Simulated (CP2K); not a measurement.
# Inner-shell spectrum of propanal

Wanted: line positions and strengths at the O K edge of propanal.

Main program and level: CP2K 2026.2; linear-response TDDFT with core-valence separation, all-electron GAPW.

## (1) Set-up

Bond lengths: C1–C2 1.516 Å, C2–C3 1.505 Å, C3–O4 1.227 Å, C1–H5 1.095 Å, C1–H6 1.094 Å, C1–H7 1.095 Å, C2–H8 1.095 Å, C2–H9 1.094 Å, C3–H10 1.104 Å. Angles: C1–C2–C3 110.3°, C1–C2–H8 110.4°, C1–C2–H9 110.4°, C3–C2–H8 109.1°, C3–C2–H9 108.1°, H8–C2–H9 108.5°, C2–C1–H5 111.1°, C2–C1–H6 110.5°, C2–C1–H7 111.0°, H5–C1–H6 108.3°, H5–C1–H7 107.6°, H6–C1–H7 108.3°, C2–C3–O4 123.3°, C2–C3–H10 115.9°.

## (2) Relaxing the start structure

The start structure is a rough guess, built from the bonding pattern.

File run.inp:

```
&GLOBAL
  PROJECT mol
  RUN_TYPE GEO_OPT
  PRINT_LEVEL LOW
  PREFERRED_DIAG_LIBRARY SCALAPACK
&END GLOBAL
&MOTION
  &GEO_OPT
    OPTIMIZER BFGS
    MAX_ITER 60
    MAX_FORCE 6.0E-4
    MAX_DR 6.0E-3
    RMS_DR 3.0E-3
  &END GEO_OPT
&END MOTION
&FORCE_EVAL
  &DFT
    BASIS_SET_FILE_NAME BASIS_MOLOPT_UZH
    POTENTIAL_FILE_NAME POTENTIAL_UZH
    CHARGE 0
    &MGRID
      CUTOFF 320
      REL_CUTOFF 40
    &END MGRID
    &SCF
      EPS_SCF 1.0E-6
      MAX_SCF 60
    &END SCF
    &XC
      &XC_FUNCTIONAL PBE
      &END XC_FUNCTIONAL
    &END XC
  &END DFT
  &SUBSYS
    &CELL
      ABC 12 12 12
      PERIODIC XYZ
    &END CELL
    &TOPOLOGY
      &CENTER_COORDINATES
      &END CENTER_COORDINATES
    &END TOPOLOGY
    &COORD
      C    -1.103300   -0.235900   -0.238700
      C     0.110400    0.591200    0.135700
      C     1.340500   -0.274500    0.175400
      O     2.371800   -0.008100   -0.433500
      H    -1.273500   -1.037000    0.488200
      H    -1.998700    0.392200   -0.272500
      H    -0.972000   -0.701800   -1.221000
      H     0.261900    1.395600   -0.591000
      H    -0.022800    1.038200    1.125600
      H     1.285700   -1.160000    0.831800
    &END COORD
    &KIND C
      BASIS_SET TZV2P-MOLOPT-PBE-GTH-q4
      POTENTIAL GTH-PBE-q4
    &END KIND
    &KIND O
      BASIS_SET TZV2P-MOLOPT-PBE-GTH-q6
      POTENTIAL GTH-PBE-q6
    &END KIND
    &KIND H
      BASIS_SET TZV2P-MOLOPT-PBE-GTH-q1
      POTENTIAL GTH-PBE-q1
    &END KIND
  &END SUBSYS
&END FORCE_EVAL
```

Command:

```bash
OMP_NUM_THREADS=2 cp2k.psmp -i run.inp -o run.out
```

Numbers of over 12 decimals in the logs are rounded to 6 here.

Log:

```text
 [... set-up and first SCF ...]
    14 DIIS/Diag.  0.12E-05    1.1     0.00000092       -36.6466328117 -1.16E-11
  *** SCF run converged in    14 steps ***
  Electronic density on regular grids:        -23.9999999733        0.0000000267
  Core density on regular grids:               23.9999999985       -0.0000000015
  Total charge density on r-space grids:        0.0000000252
  Total charge density g-space grids:           0.0000000252
  Overlap energy of the core charge distribution:               1.96151e-06
[...]
Total charge density on r-space grids:        0.0000000347
  Total charge density g-space grids:           0.0000000347
  Overlap energy of the core charge distribution:               1.75104e-06
  Self energy of the core charge distribution:                -89.974636
  Core Hamiltonian energy:                                     27.301942
  Hartree energy:                                              36.869792
  Exchange-correlation energy:                                -10.844931
  Total energy:                                               -36.647831
 ENERGY| Total FORCE_EVAL ( QS ) energy [hartree]            -36.647831
```

It took 2.6 min on 2 threads of Arm Neoverse V1, shared host; peak memory 1 GiB.

The optimisation converged. Bond lengths (Å): C1–C2 1.536, C2–C3 1.509, C3–O4 1.221, C–H 1.097 to 1.122.

## (3) O K edge, PBEh(45%), aug-cc-pVDZ

One atom of each bonding pattern is excited: O4 (bonded to C).

File run.inp:

```
&GLOBAL
  PROJECT mol
  RUN_TYPE ENERGY
  PRINT_LEVEL LOW
  PREFERRED_DIAG_LIBRARY SCALAPACK
&END GLOBAL
&FORCE_EVAL
  &DFT
    BASIS_SET_FILE_NAME EMSL_BASIS_SETS
    POTENTIAL_FILE_NAME POTENTIAL
    AUTO_BASIS RI_XAS MEDIUM
    CHARGE 0
    &MGRID
      CUTOFF 300
      REL_CUTOFF 50
      NGRIDS 5
    &END MGRID
    &QS
      METHOD GAPW
    &END QS
    &POISSON
      PERIODIC NONE
      PSOLVER WAVELET
    &END POISSON
    &SCF
      SCF_GUESS ATOMIC
      EPS_SCF 1.0E-07
      MAX_SCF 60
    &END SCF
    &XC
      &XC_FUNCTIONAL
        &HYB_GGA_XC_PBEH
          _BETA 0.45
        &END HYB_GGA_XC_PBEH
      &END XC_FUNCTIONAL
      &HF
        FRACTION 0.45
        &MEMORY
          MAX_MEMORY 3600
        &END MEMORY
      &END HF
    &END XC
    &XAS_TDP
      &DONOR_STATES
        DEFINE_EXCITED BY_INDEX
        ATOM_LIST 4
        STATE_TYPES 1s
        N_SEARCH 4
        LOCALIZE
      &END DONOR_STATES
      TAMM_DANCOFF T
      N_EXCITED 30
      GRID O 150 200
      &KERNEL
        RI_REGION 3
        &XC_FUNCTIONAL
          &HYB_GGA_XC_PBEH
            _BETA 0.45
          &END HYB_GGA_XC_PBEH
        &END XC_FUNCTIONAL
        &EXACT_EXCHANGE
          FRACTION 0.45
        &END EXACT_EXCHANGE
      &END KERNEL
    &END XAS_TDP
    &LOCALIZE
    &END LOCALIZE
  &END DFT
  &SUBSYS
    &CELL
      ABC 13 13 13
      PERIODIC NONE
    &END CELL
    &TOPOLOGY
      &CENTER_COORDINATES
      &END CENTER_COORDINATES
    &END TOPOLOGY
    &COORD
      C    -1.115655   -0.251006   -0.245637
      C     0.113425    0.594362    0.121950
      C     1.367419   -0.242077    0.180696
      O     2.391874   -0.022064   -0.446217
      H    -1.268968   -1.069976    0.471642
      H    -2.022304    0.367201   -0.243550
      H    -1.008536   -0.692077   -1.245501
      H     0.269293    1.422193   -0.581399
      H    -0.033359    1.026088    1.127933
      H     1.306810   -1.132644    0.860083
    &END COORD
    &KIND C
      BASIS_SET aug-cc-pVDZ
      POTENTIAL ALL
    &END KIND
    &KIND O
      BASIS_SET aug-cc-pVDZ
      POTENTIAL ALL
    &END KIND
    &KIND H
      BASIS_SET aug-cc-pVDZ
      POTENTIAL ALL
    &END KIND
  &END SUBSYS
&END FORCE_EVAL
```

Log:

```text
[banner, memory and clock lines left out]
 [... set-up lines ...]
 [... banner ...]
 TOTAL NUMBERS AND MAXIMUM NUMBERS
  Total number of            - Atomic kinds:                                   3
                             - Atoms:                                         10
                             - Shell sets:                                    62
                             - Shells:                                        66
                             - Primitive Cartesian functions:                110
                             - Cartesian basis functions:                    154
                             - Spherical basis functions:                    146
  Maximum angular momentum of the orbital basis functions:                     2
 SCF PARAMETERS         Density guess:                                    ATOMIC
                        max_scf:                                              60
                        max_scf_history:                                       0
                        max_diis:                                              4
                        eps_scf:                                        1.00E-07
                        eps_scf_history:                                0.00E+00
                        eps_diis:                                       1.00E-01
                        eps_eigval:                                     1.00E-05
                        level_shift [a.u.]:                             0.000000
                        Mixing method:                           DIRECT_P_MIXING
                        No outer SCF
 Extrapolation method: initial_guess
 Number of electrons:                                                         32
 Number of occupied orbitals:                                                 16
 Number of molecular orbitals:                                                16
 Number of orbital functions:                                                146
 Number of independent orbital functions:                                    146
 SCF WAVEFUNCTION OPTIMIZATION
  Step     Update method      Time    Convergence         Total energy    Change
     1 P_Mix/Diag. 0.40E+00    8.7     0.49397705      -193.7819744140 -1.94E+02
     2 P_Mix/Diag. 0.40E+00    2.6     0.31516432      -193.3005673248  4.81E-01
     3 P_Mix/Diag. 0.40E+00    2.7     0.19347757      -193.1059414115  1.95E-01
     4 P_Mix/Diag. 0.40E+00    2.7     0.11720816      -193.0251791196  8.08E-02
     5 P_Mix/Diag. 0.40E+00    2.7     0.07075887      -192.9900927923  3.51E-02
     6 DIIS/Diag.  0.43E-02    2.7     0.04897973      -192.9739973837  1.61E-02
     7 DIIS/Diag.  0.12E-02    2.6     0.00038172      -192.9572348373  1.68E-02
     8 DIIS/Diag.  0.80E-03    2.6     0.00176368      -192.9572376080 -2.77E-06
     9 DIIS/Diag.  0.91E-03    2.6     0.00064473      -192.9572396589 -2.05E-06
    10 DIIS/Diag.  0.39E-03    2.6     0.00027064      -192.9572401280 -4.69E-07
    11 DIIS/Diag.  0.47E-04    2.5     0.00001966      -192.9572402336 -1.06E-07
    12 DIIS/Diag.  0.10E-04    2.6     0.00000799      -192.9572402366 -2.97E-09
    13 DIIS/Diag.  0.59E-05    2.6     0.00000335      -192.9572402367 -1.63E-10
    14 DIIS/Diag.  0.44E-05    2.6     0.00000211      -192.9572402367 -1.44E-11
    15 DIIS/Diag.  0.54E-06    2.6     0.00000037      -192.9572402368 -9.78E-12
    16 DIIS/Diag.  0.20E-06    2.6     0.00000012      -192.9572402368 -2.56E-13
    17 DIIS/Diag.  0.80E-07    2.6     0.00000007      -192.9572402368 -2.56E-13
  *** SCF run converged in    17 steps ***
  Electronic density on regular grids:        -24.5308766882        7.4691233118
  Core density on regular grids:               32.0000000000       -0.0000000000
  Hard and soft densities (Lebedev):         -158.4259866809     -150.9568630290
  Total Rho_soft + Rho1_hard - Rho1_soft      -32.0000003401
  Total charge density (r-space):              -0.0000003401
  Total Rho_soft + Rho0_soft (g-space):        -0.0000003990
  Overlap energy of the core charge distribution:               5.4116e-06
  Self energy of the core charge distribution:               -168.711204
  Core Hamiltonian energy:                                    -25.622173
  Hartree energy:                                              60.199184
  Exchange-correlation energy:                                 -6.598648
  Hartree-Fock Exchange energy:                               -11.634670
  GAPW| Exc from hard and soft atomic rho1:                    -8.613664
  GAPW| local Eh = 1 center integrals:                        -31.976071
  Total energy:                                              -192.957240
  !===========================================================================!
  !                              XAS TDP                                      !
  !    Starting TDDFPT driven X-rays absorption spectroscopy calculations     !
  !===========================================================================!
  # Create and initialize the XAS_TDP environment
 LOCALIZE| The spread relative to a set of orbitals is computed
 LOCALIZE| Orbitals to be localized: Those with index between          1 and        4
 LOCALIZE| Spread defined by the Berry phase operator
 LOCALIZE| Optimal unitary transformation generated by Jacobi algorithm
  XAS_TDP| Reference calculation: Restricted Closed-Shell Kohn-Sham
  XAS_TDP| Tamm-Dancoff Approximation (TDA): On
  XAS_TDP| Transition Dipole Representation: VELOCITY
  XAS_TDP| EPS_PGF_XAS: 1.0E-05 (= EPS_PGF_ORB)
  XAS_TDP| EPS_FILTER: 1.0E-10
  XAS_TDP| Radial Grid(s) Info: Kind,  na,  nr
                                   O, 150, 200
  XAS_TDP| RI Region's Radius:  3.00 Ang
  XAS_TDP| XC Kernel Functional(s) used for the kernel:
 [... set-up lines ...]
  XAS_TDP| Exact Exchange Kernel: Yes
  EXACT_EXCHANGE| Scale: 0.450
  EXACT_EXCHANGE| Potential : Coulomb
  EXACT_EXCHANGE| EPS_SCREENING: 1.0E-08
  XAS_TDP| Overlap matrix occupation:  1.00
  # Localizing core orbitals for better identification
    Spread Functional     sum_in -w_i ln(|z_in|^2)    sum_in w_i(1-|z_in|^2)
                          sum_in w_i(1-|z_in|^2)/n
    Initial Spread (Berry) :                 0.3564766230        0.3561117875
                                             0.0890279469
    Localization by iterative Jacobi rotation
    Localization  for spin   1 converged in      2 iterations
    Spread Functional     sum_in -w_i ln(|z_in|^2)    sum_in w_i(1-|z_in|^2)
                          sum_in w_i(1-|z_in|^2)/n
    Total Spread (Berry) :                   0.3487166789        0.3483689663
                                             0.0870922416
  # Diagonalize localized MOs wrt the KS matrix in the subspace of each excited
    atom for better donor state identification.
  # Assign the relevant subset of the    4  lowest energy MOs to excited atoms
                    Associated    Associated        Distance to   MO spread (Ang^2)
  Spin  MO index    atom index     atom kind    MO center (Ang)   -w_i ln(|z_ij|^2)
     1         1             4             O          1.281E-04           1.498E-02
  # Integrating the xc kernel on the atomic grids ...
      Excited atom, natoms in RI_REGION:
                 4                    5
  # Computing the RI 3-center Coulomb integrals ...
  # Computing the RI 3-center Exchange integrals for batch    1(/   1) of 1 atoms of kind: O
  # Start of calculations for donor state of type 1s for atom   4 of kind O
    The following localized MO(s) have been associated with the donor state(s)
    based on the overlap with the components of a minimal STO basis:
                                             Spin   MO index     overlap(sum)
                                                1          1          0.99624
    The next best overlap for spin 1 is 0.00000 for MO with index    1
    Mulliken population analysis retricted to the associated MO(s) yields:
                                                  Spin  MO index     charge
                                                     1         1      0.996
    Calculations done:
    First singlet XAS excitation energy (eV):                526.402578
  !===========================================================================!
  !     End of TDDFPT driven X-rays absorption spectroscopy calculations      !
  !===========================================================================!
 ENERGY| Total FORCE_EVAL ( QS ) energy [hartree]           -192.957240
```

Wall time 56 s (2 threads); peak memory 1.5 GiB; 94 s of CPU time.

146 basis functions. The leading line of an atom is its first one with 35 % of the strongest within 2.5 eV of its lowest line over the strength cut. The first lines with a strength over 0.0015, states within 0.01 eV together:

```csv
atom,energy (eV),states,"strength, one atom"
O4 (bonded to C),526.40,1,0.0464
,533.10,1,0.0032
,533.23,1,0.0015
,534.40,1,0.0022
,535.07,1,0.0057
,535.19,1,0.0018
,535.37,1,0.0044
```

On this uncorrected scale the thresholds (GW2X ionisation energy less its shift, from the run below) lie at O4 533.1 eV; lines above them are discretised continuum.

Broadened with Gaussians of full width 0.5 eV, alike atoms added (oscillator strength per eV; rows of zeros left out):

```csv
E (eV),sum
525.75,0.001
526.00,0.014
526.25,0.067
526.50,0.079
526.75,0.023
527.00,0.002
531.50,0.002
531.75,0.002
532.00,0.001
532.25,0.001
532.50,0.001
532.75,0.002
533.00,0.007
533.25,0.008
533.50,0.004
533.75,0.003
534.00,0.002
534.25,0.004
534.50,0.008
534.75,0.009
535.00,0.016
535.25,0.020
535.50,0.013
535.75,0.007
536.00,0.005
536.25,0.008
536.50,0.012
536.75,0.008
537.00,0.008
537.25,0.010
537.50,0.009
537.75,0.008
538.00,0.011
538.25,0.013
538.50,0.007
538.75,0.001
539.25,0.001
```

## (4) GW2X correction, O K edge

Changed: GW2X switched on. The orbitals of the earlier run with this functional and basis are copied in, so most of the SCF is skipped.

Changes to run.inp since step 3:

```diff
@@ -25,3 +25,3 @@
     &SCF
-      SCF_GUESS ATOMIC
+      SCF_GUESS RESTART
       EPS_SCF 1.0E-07
@@ -64,2 +64,4 @@
       &END KERNEL
+      &GW2X
+      &END GW2X
     &END XAS_TDP
```

Log:

```text
 [... SCF ...]
 Total energy:                                              -192.957240
 [...]
  # Start of calculations for donor state of type 1s for atom   4 of kind O
    The following localized MO(s) have been associated with the donor state(s)
    based on the overlap with the components of a minimal STO basis:
                                             Spin   MO index     overlap(sum)
                                                1          1          0.99624
    The next best overlap for spin 1 is 0.00000 for MO with index    1
    Mulliken population analysis retricted to the associated MO(s) yields:
                                                  Spin  MO index     charge
                                                     1         1      0.996
    - GW2X correction for donor MO with spin  1 and MO index    1:
                             iteration                convergence (eV)
                                     1                       16.286046
                                     2                        5.062364
                                     3                        0.159684
                                     4                        0.000127
      Final GW2X shift for this donor MO (eV):   5.014780
    Calculations done:
    First singlet XAS excitation energy (eV):                531.417359
    Ionization potentials for XPS (GW2X):                    538.137358
  !===========================================================================!
  !     End of TDDFPT driven X-rays absorption spectroscopy calculations      !
  !===========================================================================!
 ENERGY| Total FORCE_EVAL ( QS ) energy [hartree]           -191.965081
```

It took 16 s on 2 threads; peak memory 1.4 GiB.

The closing ENERGY line (-191.965 Ha) differs from the SCF total energy (-192.957 Ha); it is printed after the GW2X step and isn't used here.

Against PBEh(45%) in aug-cc-pVDZ, the leading line moves by +5.02 eV, to 531.42 eV.

```csv
atom,GW2X shift (eV),core ionisation energy (eV),leading line (eV),term value (eV)
O4,5.01,538.14,531.42,6.72
```

[end of part 1 of 2]

[Banner, clock and machine lines of the logs are left out without a mark of their own.]

[Logs are printed without paths, hosts, clocks, repeated set-up lines and the standing remarks that a program may print on its own settings, such as how far it seeks lower states.]

[Hosts, paths, dates, database ids (printed as entryN), source tags and the programs' standing remarks are cut or masked in the printed files.]
